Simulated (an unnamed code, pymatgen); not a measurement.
# CaCo3, a series: vacancies on the Co site 1

Space group P6_3/mmc (no. 194), a = 6.1781 Å, c = 3.9373 Å.

| site | atom | x | y | z |
| --- | --- | --- | --- | --- |
| 6h | Co | 0.2512 | 0.1256 | 3/4 |
| 2d | Ca | 2/3 | 1/3 | 1/4 |

A made-up structure: cell and coordinates come from a PBEsol relaxation of a made-up starting structure.

Simulated with pymatgen: kinematic powder X-ray diffraction, neutral independent atoms without anomalous dispersion, Lorentz-polarisation factor of an unpolarised beam without monochromator; no thermal factor.

Radiation: Mo Kα1 X-rays, λ = 0.7093 Å; lines of intensity 0.1 or more. Sites are counted in the order of the table. The series: vacancies on the Co site 1. At x = 0.2 the mixed sites hold 0.8 Co (multiplicity 6), and the other members scale with x.

Line positions don't change along the series; relative intensities do.

```
2θ (°)  hkl  x = 0   0.02   0.05    0.2
  7.60  100   75.5   73.8   71.2   56.9
 12.84  101    1.2    1.3    1.6    3.6
 13.19  110    1.2    1.3    1.5    3.0
 15.24  200   23.0   23.0   23.1   23.3
 18.45  201  100.0  100.0  100.0  100.0
 20.20  210   20.0   20.0   20.0   20.2
 20.76  002   23.6   23.6   23.5   23.1
 22.13  102    9.9    9.7    9.4    7.6
 22.74  211   11.2   10.8   10.2    6.9
 22.94  300    2.1    2.0    1.9    1.2
 24.67  112    0.3    0.4    0.4    0.9
 25.22  301   33.1   32.9   32.4   29.7
 25.85  202    9.7    9.7    9.7    9.8
 26.55  220    7.1    7.2    7.2    7.7
 27.65  310    0.4    0.4    0.4    0.6
 29.12  212   12.5   12.5   12.5   12.7
 29.59  311   16.1   16.2   16.4   17.3
 30.75  400    2.6    2.6    2.6    2.7
 31.13  302    1.6    1.5    1.4    0.9
 32.31  103   <0.1   <0.1   <0.1    0.2
 32.52  401    1.0    1.0    1.0    1.3
 33.59  320    9.6    9.5    9.2    8.0
 33.94  222    6.1    6.1    6.2    6.6
 34.83  312    0.4    0.4    0.4    0.5
```

Among lines that reach an intensity of 2 and stay in both lists, at x = 0.2 101 rises most in proportion (1.2 to 3.6) and 300 falls most (2.1 to 1.2). Each list is scaled to its own strongest line, so a change of that line moves all others; ratios of lines are what counts.

The same ends with neutrons of λ = 1.909 Å (isotropic B of 0.9 Å² (Co) and 1.28 Å² (Ca)), 2θ from 10° to 80°, the lines of either list (24 at most); a dash means under 0.1:

| 2θ (°) | hkl | x = 0 | 0.2 |
| --- | --- | --- | --- |
| 20.55 | 100 | 4.7 | 0.9 |
| 35.03 | 101 | 22.4 | 32.5 |
| 36.00 | 110 | 15.3 | 21.8 |
| 41.81 | 200 | 21.0 | 21.4 |
| 51.11 | 201 | 100.0 | 100.0 |
| 56.33 | 210 | 23.4 | 23.9 |
| 58.01 | 002 | 23.8 | 23.1 |
| 62.21 | 102 | 1.3 | 0.3 |
| 64.09 | 211 | 0.3 | 2.7 |
| 64.71 | 300 | 0.5 | 1.6 |
| 70.19 | 112 | 8.6 | 12.2 |
| 71.97 | 301 | 24.4 | 19.8 |
| 74.02 | 202 | 15.0 | 15.2 |
| 76.34 | 220 | 15.8 | 17.2 |

Measured cost of this study's runs, whether or not they are used above (CaCo3), all on 4 threads of Intel Xeon Platinum 8488C (Sapphire Rapids), shared host:

| program | run | level | atoms | k-mesh | cutoff | runs | wall time |
| --- | --- | --- | --- | --- | --- | --- | --- |
| pymatgen | X-ray powder pattern | – | – | – | – | 3 | 1.2 s each |
| pymatgen | neutron powder pattern | – | – | – | – | 2 | 1.2 s each |
| unnamed code | cell relaxation | PBEsol, spin-polarised | 8 | 6×6×6 | 420 eV | 1 | 2.3 min |

[Logs are printed without paths, hosts, clocks, repeated set-up lines and the standing remarks that a program may print on its own settings, such as how far it seeks lower states.]

[A formula made up here can match a known compound.]
